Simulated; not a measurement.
Consider GaS/GaS (GaSe type bilayer).

The cell holds 8 atoms: 4 Ga and 4 S. Cell: a = 3.593 Å, b = 3.593 Å, c = 47.900 Å, α = 90.0°, β = 90.0°, γ = 120.0°. Regions: layer 1 (GaS), 4 atoms (2 Ga and 2 S); layer 2 (GaS), 4 atoms (2 Ga and 2 S). Vacuum lies along c.

```xyz
8
Lattice="3.5934 0.0000 0.0000 -1.7967 3.1120 0.0000 0.0000 0.0000 47.9000" Properties=species:S:1:pos:R:3
Ga    0.0000    2.0747   21.3270
Ga    0.0000    2.0747   18.8777
S     1.7967    1.0373   22.4143
S     1.7967    1.0373   17.7864
Ga    0.0000    0.0000   29.0222
Ga    0.0000    0.0000   26.5728
S     0.0000    2.0747   30.1136
S     0.0000    2.0747   25.4861
```

The structure was relaxed with PBE-D3(BJ). The runs that relaxed it are not among those shown.

Gaps computed with an electronic-structure code without a self-energy: PBE 2.07 eV, PBE+SOC 2.07 eV and HSE06 2.81 eV.

Question: What gap should G0W0 on PBE give (6×6×1 mesh, 496 empty bands, screening to 55 eV, PAW set soft_1 files)?

About 3.04 eV: on its mesh the run moves the gap from 2.10 eV by +0.96 eV, and the mesh misses the edges by 0.03 eV. Among the scalar-relativistic levels given, HSE06 is nearest (−0.23 eV). Bands and cutoff are finite, so the gap is not at the basis limit. The miss can reach some tenths of an eV and take either sign; the mesh is an error of its own. The mesh in the plane is coarse for a sheet; gap and any exciton binding can still move on denser ones. The many-body steps are scalar-relativistic: spin-orbit coupling is not in them.

Measured cost of this study's runs, whether or not they are used above (GaS, 8 atoms, k-mesh 6×6×1, cutoff 420 eV), all on 4 threads of Arm Neoverse N1, shared host:

| run | level | empty bands | screening cutoff | frequencies | wall time |
| --- | --- | --- | --- | --- | --- |
| SCF and bands | PBE | – | – | – | 29 s |
| G0W0 | PBE | 496 | 55 eV | contour deformation | 19 min |
| SCF and bands | HSE06 | – | – | – | 7.4 min |
| SCF and bands | PBE, spin-orbit | – | – | – | 2 min |

[Paths, hosts, dates, memory and timing lines, banners, echoed tables and standing remarks are left out of the program output.]

[Logs are printed without paths, hosts, clocks, repeated set-up lines and the standing remarks that a program may print on its own settings, such as how far it seeks lower states.]

[Runs of the session that timed out or met a known fault of the program may be left out.]

[Cells called generated may have been cut or substituted from an entry of the Crystallography Open Database or the Materials Project.]

[Hosts, paths, dates, database ids (printed as entryN), source tags and the programs' standing remarks are cut or masked in the printed files.]
